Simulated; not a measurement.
# GeH6CBr3N and GeH6CI3N: gaps of hybrid perovskites

How does the composition move the gap in GeH6CBr3N and GeH6CI3N, and do the levels of theory agree on it?

Program: an electronic-structure code. Level of theory: PBEsol, HSE06 and G0W0, plane waves, PAW. Results are calculated unless marked as measured.

The structure was built from a prototype and need not be the compound's stable phase.

**1. Set-up**

The cell holds 12 atoms: 1 C, 1 N, 6 H, 1 Ge and 3 Br. Cell: a = 5.561 Å, b = 5.656 Å, c = 5.550 Å, α = 91.0°, β = 90.0°, γ = 82.5°.

The structure was relaxed with PBEsol-D3(BJ). The runs that relaxed it are not among those shown. The default PAW set here is soft_2. Its files were made with PBE.

**2. GeH6CBr3N, CH3NH3GeBr3: PBEsol**

Levels along a band path, at the cheap level, show where the edges lie and whether the meshes to come will hold them.

This step: DFT, PBEsol, plane waves, PAW.

The input, input.yaml:

```yaml
crystal:
  lattice:
    - [5.5491456038, 0.3690801251, 0.0019814122]
    - [0.3690801251, 5.6436113835, -0.0495487783]
    - [0.0019814122, -0.0495487783, 5.5496881284]
  atoms:
    - { symbol: C, position: [0.9285284086, 0.9118907512, 1.0034534507] }
    - { symbol: "N", position: [0.0831890171, 0.1048511975, -0.0030436593] }
    - { symbol: H, position: [1.0461709627, 0.7402467279, 1.005384829] }
    - { symbol: H, position: [0.1931807646, 1.0898222514, 0.8435747825] }
    - { symbol: H, position: [0.8127927411, -0.0781405628, 0.8427623118] }
    - { symbol: H, position: [-0.0230126089, 0.2699994338, -0.0052505469] }
    - { symbol: H, position: [0.8160787674, -0.0660614239, 0.1669512405] }
    - { symbol: H, position: [0.195510254, 1.1009130436, 0.1477181839] }
    - { symbol: Ge, position: [0.5126670865, 0.5108398649, 0.4790207983] }
    - { symbol: Br, position: [0.5190946355, 0.474484955, 0.0186309937] }
    - { symbol: Br, position: [0.4386024672, -0.0291984139, 0.4964633399] }
    - { symbol: Br, position: [-0.0332494532, 0.4695164188, 0.5040208673] }
kpoints:
  mp_grid: { grid: [4, 4, 4] }
  band_path:
    path:
      - [[0.0, 0.0, 0.0], [0.5, 0.0, 0.0], [0.5, 0.5, 0.0], [0.0, 0.0, 0.0], [0.5, 0.5, 0.5], [0.5, 0.0, 0.0]]
      - [[0.5, 0.5, 0.0], [0.5, 0.5, 0.5]]
    npoints: 10
hamiltonian:
  xc: pbesol
scf:
  occupations: { method: fermi_dirac, width: 0.02 }
  n_extra_bands: 8
output:
  eigenvalues: true
  write_density: true
  write_potential: true
  elf: true
  volumetric_format: npy
```

Command:

```bash
dft run input.yaml --threads 3 --pin off --max-ram 92160MiB --backend cuda --events-out ev --progress --plain --runs-dir out --devices 1 --max-vram 13GiB  # rebuilt from the run's record
```

Numbers of over 12 decimals in the logs are rounded to 6 here.

What it wrote:

```text
scf.n_extra_bands = 8 over 25 filled bands (N_el = 50.0): the run solves 33 bands
GPUs: using 1 of 1 available (devices: 1).
Engine: dft, x86_64-unknown-linux-gnu
Pseudopotentials: kind: paw
Pseudopotential: C, paw, valence charge 4, recommended cutoff 420 eV (normal), C.paw
Pseudopotential: N, paw, valence charge 5, recommended cutoff 420 eV (normal), N.paw
Pseudopotential: H, paw, valence charge 1, recommended cutoff 420 eV (normal), H.paw
Pseudopotential: Ge, paw, valence charge 14, recommended cutoff 420 eV (normal), Ge.paw
Pseudopotential: Br, paw, valence charge 7, recommended cutoff 420 eV (normal), Br.paw
Functional definition: PBEsol
  exchange = pbesol_x
  correlation = pbesol_c
device memory: the entry about to start is reckoned to put 3.2 GiB on a device that reports 62.4 GiB free (of which the cap on the GPU budget leaves the run 13.0 GiB)
GPU FFT provider: cuFFT
GPU libraries: cuBLAS 13.8.2, cuFFT 12.4.0, cuSOLVER 12.3.4
Crystal: 12 atoms, lattice volume = 173.031 Å³
Basis set: ecut = 420 eV, 3387 PW (Γ)
Bands: 33, of which v1, the nominal top of the filled ones, is band 25 counted from 1 (24 counted from 0)
Symmetry: 1 space group operations
Space group: P1 (ITA 1), of the structure as read, at distance tolerance 5.6e-5 Å
k-points: 36 of 64 (time reversal used)
Non-local potential: C, projectors of the file, l = 0: 2, l = 1: 2, l = 2: 1
Non-local potential: N, projectors of the file, l = 0: 2, l = 1: 2, l = 2: 1
Non-local potential: H, projectors of the file, l = 0: 2, l = 1: 1
Non-local potential: Ge, projectors of the file, l = 0: 2, l = 1: 2, l = 2: 3, l = 3: 1
Non-local potential: Br, projectors of the file, l = 0: 2, l = 1: 2, l = 2: 2
PAW form: soft (Blöchl's): semilocal exchange-correlation on the pseudo side does not see the compensation charge
PAW frozen core: C, regenerated for the run's functional, and the local potential with it (the file was generated under x = pbe(κ = 0.804, μ = 0.219515), c = pbe(β = 0.066725))
PAW frozen core: N, regenerated for the run's functional, and the local potential with it (the file was generated under x = pbe(κ = 0.804, μ = 0.219515), c = pbe(β = 0.066725))
PAW frozen core: Ge, regenerated for the run's functional, and the local potential with it (the file was generated under x = pbe(κ = 0.804, μ = 0.219515), c = pbe(β = 0.066725))
PAW frozen core: Br, regenerated for the run's functional, and the local potential with it (the file was generated under x = pbe(κ = 0.804, μ = 0.219515), c = pbe(β = 0.066725))
PAW one-centre angular grid: C, 110 points (default); XC on 64 Gauss nodes
PAW one-centre angular grid: N, 110 points (default); XC on 64 Gauss nodes
PAW one-centre angular grid: H, 110 points (default); XC on 64 Gauss nodes
[...]
GPU buffer pool allocated for 64000 grid points (all kernels)
GPU transforms: local potential and band sums: pruned to the plane-wave sphere, on 40×40×40
Functional: x = pbesol(κ = 0.804, μ = 0.123457), c = pbesol(β = 0.046)
SCF iter   1: F=—  HF=-13187.333278 eV  |F-HF|=—  |Δ(HF+E_count)|=         —  Δρ=3.91e-3  dr2=2.03e-2  ethr=1.77e-3  ⟨swp⟩=7.2  Hψ=6117  notcnv=0  defer=2
preconditioner: auto → Resta (q_TF=auto, 2.218 Å⁻¹)  ε∞=3.3  [insulator: Δε(μ)=1.033 eV  Ē_g=11.585 eV  σ=0.020 eV  W_gap=1.00  n_scr=26 (ndim 8)  ℏωp=17.4 eV  f_vac=0.035  D(μ)=0.00/eV (n_scr^D=0)  ε∞_Penn≈3.3]
SCF iter   2: F=—  HF=-13187.330529 eV  |F-HF|=—  |Δ(HF+E_count)|=   2.75e-3  Δρ=2.01e-3  dr2=5.48e-3  ethr=4.06e-5  ⟨swp⟩=2.2  Hψ=2213  notcnv=0  defer=111
SCF iter   3: F=—  HF=-13187.330142 eV  |F-HF|=—  |Δ(HF+E_count)|=   3.88e-4  Δρ=4.70e-4  dr2=4.47e-4  ethr=1.10e-5  ⟨swp⟩=2.0  Hψ=1820  notcnv=0  defer=111
SCF iter   4: F=—  HF=-13187.330103 eV  |F-HF|=—  |Δ(HF+E_count)|=   3.87e-5  Δρ=1.57e-4  dr2=5.50e-5  ethr=8.95e-7  ⟨swp⟩=2.0  Hψ=1841  notcnv=0  defer=111
SCF iter   5: F=—  HF=-13187.330074 eV  |F-HF|=—  |Δ(HF+E_count)|=   2.88e-5  Δρ=6.61e-5  dr2=9.76e-6  ethr=1.10e-7  ⟨swp⟩=2.0  Hψ=1977  notcnv=0  defer=111
SCF iter   6: F=—  HF=-13187.330086 eV  |F-HF|=—  |Δ(HF+E_count)|=   1.20e-5  Δρ=1.87e-5  dr2=7.60e-7  ethr=1.95e-8  ⟨swp⟩=2.0  Hψ=1977  notcnv=0  defer=111
SCF iter   7: F=—  HF=-13187.330087 eV  |F-HF|=—  |Δ(HF+E_count)|=   1.03e-6  Δρ=6.93e-6  dr2=1.31e-7  ethr=2.00e-10  ⟨swp⟩=9.3  Hψ=4806  notcnv=0
SCF iter   8: F=-13187.330087 eV  HF=-13187.330087 eV  |F-HF|=7.58e-9  |Δ(HF+E_count)|=   1.27e-7  Δρ=4.10e-6  dr2=2.76e-8  ethr=2.00e-10  ⟨swp⟩=3.9  Hψ=2884  notcnv=0
SCF 1 converged in 8 iterations: F = -13187.330087 eV  dr2 = 2.76e-8
[...]
device memory: the entry about to start is reckoned to put 2.1 GiB on a device that reports 57.2 GiB free (of which the cap on the GPU budget leaves the run 13.0 GiB)
NSCF: frozen V_eff on 62 k-points
SCF converged after 8 iterations
Free energy (F): -13187.330087 eV
Harris-Foulkes:  -13187.330087 eV  (|F-HF|=7.58e-9)
Internal energy: -13187.330087 eV  (E = F + TS)
E sigma→0 (E₀):  -13187.330087 eV
Fermi energy:    4.115192 eV
--- Per-component energies (eV) ---
  E_band       = -371.355481
  E_kinetic    = 813.909400
  E_local      = -4294.910721  (includes V_loc(G=0)·N_el)
  E_nonlocal   = 709.817394
  E_hartree    = 1672.591805
  E_xc         = -1017.735697
  E_vxc        = -577.487148  (∫ρ·V_xc dr)
  E_paw        = -8803.570224  (= ΣΔE_a)
  E_vpaw       = -367.865383  (= ΣTr[D̂ρ^β])
  E_aug_tail   = -0.007175  (compensation charges beyond the density's cutoff)
  E_ewald      = -2268.668815
  E_core_change = 1.243947  (= ΣΔE_core)
  E_smearing   = -0.000000  (= −TS)
  E_closure    = 0.000000  (closes the sum)
  Σ components = -13187.330087   (vs F -13187.330087, Δ=0.00e0)
--- Band table (eV; the first three rows and the last of 36) ---
  k-point 0: bands = [... 21 lower, 1.2009, 1.2363, 1.3346, 1.5756, 6.9142, 7.5589, 8.0718, 8.3030, ... 4 higher]
  k-point 1: bands = [... 21 lower, 1.0271, 1.1233, 1.5193, 1.5490, 7.1455, 7.4554, 7.5413, 8.3689, ... 4 higher]
  k-point 2: bands = [... 21 lower, 1.0358, 1.3479, 1.4887, 2.0166, 5.5437, 7.4172, 8.4372, 8.5364, ... 4 higher]
  k-point 35: bands = [... 21 lower, 1.4919, 1.7498, 1.7682, 3.5971, 4.6333, 4.7744, 5.0306, 8.1260, ... 4 higher]
```

Wall time 17 s (1 × NVIDIA H100 80GB HBM3 (shared by 6 runs) with 3 threads of AMD EPYC 7R13 (Zen 3), shared host); peak memory 1 GiB.

The column dr2 measures how far the density is from self-consistency, as an energy; F and HF (Harris–Foulkes) agree once it is small.

This step gave:

```yaml
filled_bands: 25
gap: 1.036 eV
valence_top_at: R
conduction_bottom_at: R
least_direct_gap: 1.036 eV
```

The gap is direct, at (0.500, 0.500, 0.500).

The electronic bands at the labelled points (eV, zero at the top of the highest nominally filled band):

```tsv
point	band 22	band 23	band 24	band 25	band 26	band 27	band 28	band 29
Γ	-2.40	-2.36	-2.26	-2.02	3.32	3.96	4.47	4.71
halfway	-2.46	-2.40	-2.30	-2.07	3.63	3.86	4.23	4.72
X	-2.64	-2.42	-2.33	-1.43	2.12	4.21	4.42	4.79
halfway	-2.51	-2.42	-2.11	-1.23	1.88	3.20	4.47	4.67
M	-2.58	-2.51	-1.76	-0.81	1.55	1.87	4.59	4.65
halfway	-2.46	-2.39	-1.98	-1.88	3.05	3.51	3.77	4.61
Γ	-2.40	-2.36	-2.26	-2.02	3.32	3.96	4.47	4.71
halfway	-2.46	-2.28	-1.96	-1.76	2.83	3.33	3.39	4.28
R	-2.11	-1.85	-1.83	0.00	1.04	1.18	1.43	4.53
halfway	-2.37	-2.19	-2.10	-1.08	1.69	2.93	3.32	4.79
X	-2.64	-2.42	-2.33	-1.43	2.12	4.21	4.42	4.79
jump to M	-2.58	-2.51	-1.76	-0.81	1.55	1.87	4.59	4.65
halfway	-2.30	-2.12	-1.79	-0.63	1.31	1.64	3.11	4.65
R	-2.11	-1.85	-1.83	0.00	1.04	1.18	1.43	4.53
```

**3. GeH6CBr3N, CH3NH3GeBr3: G0W0**

G0W0 replaces the xc potential by the self-energy, built once from these orbitals. Only a window of levels is corrected, while the sums run over the empty bands that the input names.

This step: G0W0 on PBEsol, plane waves, PAW.

Changes to input.yaml since step 2:

```diff
@@ -20,7 +20,2 @@
   mp_grid: { grid: [4, 4, 4] }
-  band_path:
-    path:
-      - [[0.0, 0.0, 0.0], [0.5, 0.0, 0.0], [0.5, 0.5, 0.0], [0.0, 0.0, 0.0], [0.5, 0.5, 0.5], [0.5, 0.0, 0.0]]
-      - [[0.5, 0.5, 0.0], [0.5, 0.5, 0.5]]
-    npoints: 10
 hamiltonian:
@@ -28,9 +23,8 @@
 scf:
-  occupations: { method: fermi_dirac, width: 0.02 }
-  n_extra_bands: 8
-output:
-  eigenvalues: true
-  write_density: true
-  write_potential: true
-  elf: true
-  volumetric_format: npy
+  occupations: { method: fixed }
+gw:
+  n_empty_bands: 721
+  ecut_chi: 150.0
+  qp_bands: [v4, c4]
+  qp_kpoints: band_edges
+  screening: { model: contour_deformation }
```

What it wrote:

```text
GPUs: using 1 of 1 available (devices: 1).
[...]
GPU FFT provider: cuFFT
GPU libraries: cuBLAS 13.8.2, cuFFT 12.4.0, cuSOLVER 12.3.4
Crystal: 12 atoms, lattice volume = 173.031 Å³
Basis set: ecut = 420 eV, 3387 PW (Γ)
Bands: 37, of which v1, the nominal top of the filled ones, is band 25 counted from 1 (24 counted from 0)
Symmetry: 1 space group operations
[...]
k-points: 36 of 64 (time reversal used)
[...]
GPU buffer pool allocated for 64000 grid points (all kernels)
[...]
SCF iter   1: F=—  HF=-13187.333635 eV  |F-HF|=—  |Δ(HF+E_count)|=         —  Δρ=3.92e-3  dr2=2.05e-2  ethr=1.77e-3  ⟨swp⟩=5.8  Hψ=5152  notcnv=0  defer=358
[...]
SCF iter   7: F=-13187.330087 eV  HF=-13187.330087 eV  |F-HF|=7.48e-8  |Δ(HF+E_count)|=   8.49e-7  Δρ=5.85e-6  dr2=8.82e-8  ethr=2.00e-10  ⟨swp⟩=11.9  Hψ=7218  notcnv=0
SCF 1 converged in 7 iterations: F = -13187.330087 eV  dr2 = 8.82e-8
[...]
NSCF: frozen V_eff on 36 k-points
[...]
G₀W₀ screening: q 1/36
[... further progress lines ...]
SCF converged after 7 iterations
Free energy (F): -13187.330087 eV
[...]
Internal energy: -13187.330087 eV  (E = F + TS)
E sigma→0 (E₀):  -13187.330087 eV
Fermi energy:    3.597151 eV
[...]
--- Band table (eV; the first three rows and the last of 36) ---
  k-point 0: bands = [... 21 lower, 1.2009, 1.2364, 1.3346, 1.5756, 6.9143, 7.5589, 8.0719, 8.3031, ... 8 higher]
  k-point 1: bands = [... 21 lower, 1.0272, 1.1233, 1.5194, 1.5490, 7.1456, 7.4554, 7.5413, 8.3689, ... 8 higher]
  k-point 2: bands = [... 21 lower, 1.0359, 1.3479, 1.4887, 2.0166, 5.5438, 7.4172, 8.4372, 8.5364, ... 8 higher]
  k-point 35: bands = [... 21 lower, 1.4919, 1.7499, 1.7683, 3.5972, 4.6333, 4.7745, 5.0307, 8.1259, ... 8 higher]
--- G₀W₀: contour deformation, 7 samples at zero and on the imaginary axis and 3 off it, 64 q-points, 721 empty bands' worth ---
  eigenvalues of the whole cell's RPA ε∞ on this k-mesh (on a slab, of 1 + 4πα/V) = 6.1438, 7.4673, 8.0900; static W/v taken at q = 0 is 0.138604
  gw.qp_kpoints: band_edges: 12 of 36 stored k-points solved, in 1 pass; an edge of the gap read off the rows below is read off those points alone
    valence top: of the k-points left out ik 28 came nearest to being solved in a further pass, in band 25 (counted from 1, as in the quasiparticle table): it holds the edge there only if its correction is more favourable than any solved in that band by at least 0.696 eV; those differ by 0.410 eV
    conduction bottom: of the k-points left out ik 28 came nearest to being solved in a further pass, in band 26 (counted from 1, as in the quasiparticle table): it holds the edge there only if its correction is more favourable than any solved in that band by at least 0.533 eV; those differ by 0.148 eV
  `?` marks the rows in doubt; gw_qp.tsv's column doubts and the gw_qp event give each row's grounds
    ik  band        ε_KS         Σx   Σc(E_QP)       V_xc       Z   E_QP_lin       E_QP  E_QP is
     0    22      1.2009   -19.2916     2.6986   -15.4941  0.7285     0.0592     0.1018  root
     0    23      1.2364   -19.2304     2.6873   -15.5467  0.7272     0.1390     0.2400  root ?
     0    24      1.3346   -19.3861     2.6807   -15.7134  0.7271     0.2460     0.3426  root
     0    25      1.5756   -19.5903     2.5954   -15.9970  0.7328     0.4785     0.5778  root ?
     0    26      6.9143    -5.1512    -3.8214    -9.4438  0.7965     7.3930     7.3855  root
     0    27      7.5589    -7.8720    -4.4466   -12.7579  0.7373     8.0078     7.9983  root
     0    28      8.0719    -4.2045    -3.8550    -8.4628  0.7918     8.4808     8.4753  root
     0    29      8.3031    -6.3839    -4.3495   -11.1009  0.7491     8.6768     8.6705  root
     1    22      1.0272   -19.1321     2.7832   -15.3427  0.7254    -0.0913     0.0209  root ?
     1    23      1.1233   -19.1780     2.6865   -15.4853  0.7296     0.0068     0.1171  root ?
     1    24      1.5194   -19.3043     2.4964   -15.8308  0.7315     0.4582     0.5423  root
     1    25      1.5490   -19.2782     2.4863   -15.8165  0.7314     0.4908     0.5737  root
[...]
2    24      1.4887   -19.4025     2.6268   -15.7753  0.7311     0.3860     0.4883  root ?
[...]
9    22      0.9888   -19.0773     2.6845   -15.3138  0.7275    -0.1378    -0.0902  root ?
     9    23      1.0971   -18.9451     2.6828   -15.1858  0.7273    -0.0288     0.0207  root ?
[...]
15    23      1.3149   -19.3012     2.6158   -15.6115  0.7304     0.1941     0.2411  root ?
[...]
34    23      1.4807   -19.3731     2.6102   -15.6842  0.7310     0.3571     0.4019  root ?
    34    24      1.8035   -19.8381     2.6028   -16.2293  0.7351     0.6905     0.7975  root ?
[...]
35    23      1.7499   -19.7185     2.5573   -16.0765  0.7343     0.6241     0.6652  root ?
    35    24      1.7683   -19.7686     2.6128   -16.1498  0.7344     0.6550     0.7623  root ?
[...]
35    26      4.6333    -8.6363    -3.5420   -12.5010  0.7664     4.9591     4.9561  root
    35    27      4.7745    -8.6204    -3.5721   -12.5234  0.7651     5.1085     5.1053  root
    35    28      5.0307    -8.3195    -3.6274   -12.2825  0.7651     5.3697     5.3662  root
    35    29      8.1259    -5.1474    -4.0420    -9.7802  0.7911     8.7300     8.7168  root
```

Wall time 3.3 min (1 × NVIDIA H100 80GB HBM3 (shared by 6 runs) with 3 threads); peak memory 6.5 GiB.

Numbers from this step:

| Property | Result |
| --- | --- |
| bands summed | 746 |
| RPA ε∞ on this mesh (eigenvalues) | 6.144, 7.467, 8.090 |
| plane waves in the screening matrix | 721 |
| q-points in the mesh | 64 |
| G0W0 gap on the mesh | 1.947 eV |
| k of the valence top | -0.5, -0.5, -0.5 |
| k of the conduction bottom | -0.5, -0.5, -0.5 |
| starting gap on the mesh | 1.036 eV |
| Z at the valence top | 0.7556 |
| Z at the conduction bottom | 0.7664 |
| least direct G0W0 gap on the computed points | 1.947 eV |

The gap on the mesh goes from 1.04 eV to 1.95 eV, a correction of +0.91 eV. Between the two edge states, bare exchange in place of the xc potential would open the gap by 4.94 eV, and correlation takes back 4.03 eV.

**4. GeH6CBr3N, CH3NH3GeBr3: HSE06**

The screened hybrid is the usual rung above semilocal functionals: a quarter of exact exchange, cut off beyond a few ångström.

This step: DFT, HSE06, plane waves, PAW.

Changes to input.yaml since step 3:

```diff
@@ -20,11 +20,11 @@
   mp_grid: { grid: [4, 4, 4] }
+  band_path:
+    path: [[0.0, 0.0, 0.0], [0.5, 0.0, 0.0], [0.5, 0.5, 0.0], [0.5, 0.5, 0.5]]
+    npoints: 1
 hamiltonian:
-  xc: pbesol
+  xc: hse06
 scf:
   occupations: { method: fixed }
-gw:
-  n_empty_bands: 721
-  ecut_chi: 150.0
-  qp_bands: [v4, c4]
-  qp_kpoints: band_edges
-  screening: { model: contour_deformation }
+  n_extra_bands: 8
+output:
+  eigenvalues: true
```

What it wrote:

```text
[...]
GPUs: using 1 of 1 available (devices: 1).
[...]
davidson cushion auto → on  (no smearing: the cushion is to keep the highest requested band from converging to the state above it; pin scf.eigensolver.cushion to override)
[...]
GPU FFT provider: cuFFT
GPU libraries: cuBLAS 13.8.2, cuFFT 12.4.0, cuSOLVER 12.3.4
Crystal: 12 atoms, lattice volume = 173.031 Å³
Basis set: ecut = 420 eV, 3387 PW (Γ)
Bands: 33, of which v1, the nominal top of the filled ones, is band 25 counted from 1 (24 counted from 0)
Symmetry: 1 space group operations
[...]
k-points: 36 of 64 (time reversal used)
[...]
GPU buffer pool allocated for 64000 grid points (all kernels)
[...]
SCF iter   1: F=—  HF=-13379.759796 eV  |F-HF|=—  |Δ(HF+E_count)|=         —  Δρ=2.09e-3  dr2=7.91e-3  ethr=1.77e-3  ⟨swp⟩=10.4  Hψ=5949  notcnv=0
[...]
hybrid outer 2: dexx = +1.254e-6 eV, tail = 1.31e-7 eV, Δε = 3.02e-3 eV (about 1.47e-4 eV left of the loop's levels)
[...]
hybrid SCF converged: 2 outer / 9 inner (+4 warm-up), last move |dexx| = 1.25e-6 eV, tail = 1.31e-7 eV
Stability not checked: this state was not tested for a lower state beside it, because the functional holds exact exchange (a hybrid, or Hartree-Fock), whose exchange loop this test does not read (fock_operator; see scf.lower_state_search)
Free energy (F): -13386.395802 eV
Frozen-core exchange: fock
[...]
Internal energy: -13386.395802 eV  (E = F + TS)
E sigma→0 (E₀):  -13386.395802 eV
Fermi energy:    3.376933 eV
[...]
--- Band table (eV; the first three rows and the last of 36) ---
  k-point 0: bands = [... 21 lower, 0.4372, 0.5008, 0.5972, 0.8514, 7.5297, 8.1856, 8.6704, 8.9151, ... 4 higher]
  k-point 1: bands = [... 21 lower, 0.2678, 0.3772, 0.8034, 0.8831, 7.7184, 8.0406, 8.2008, 9.0020, ... 4 higher]
  k-point 2: bands = [... 21 lower, 0.2478, 0.5803, 0.7615, 1.5595, 5.9916, 8.0123, 9.1102, 9.2243, ... 4 higher]
  k-point 35: bands = [... 21 lower, 0.7474, 1.0130, 1.0396, 3.3769, 5.0461, 5.1901, 5.4665, 8.7808, ... 4 higher]
```

The job ended after 37 s (1 × NVIDIA H100 80GB HBM3 (shared by 6 runs) with 3 threads; peak memory 1.7 GiB).

Numbers from this step:

| Property | Result |
| --- | --- |
| gap | 1.669 eV |
| valence top at | R |
| conduction bottom at | R |
| least direct gap | 1.669 eV |
| exact-exchange fraction | 0.25 |

The gap stands +0.63 eV against PBEsol.

[end of part 1 of 2]

[Paths, hosts, dates, memory and timing lines, banners, echoed tables and standing remarks are left out of the program output.]

[Logs are printed without paths, hosts, clocks, repeated set-up lines and the standing remarks that a program may print on its own settings, such as how far it seeks lower states.]

[Runs of the session that timed out or met a known fault of the program may be left out.]

[Cells called generated may have been cut or substituted from an entry of the Crystallography Open Database or the Materials Project.]

[Hosts, paths, dates, database ids (printed as entryN), source tags and the programs' standing remarks are cut or masked in the printed files.]
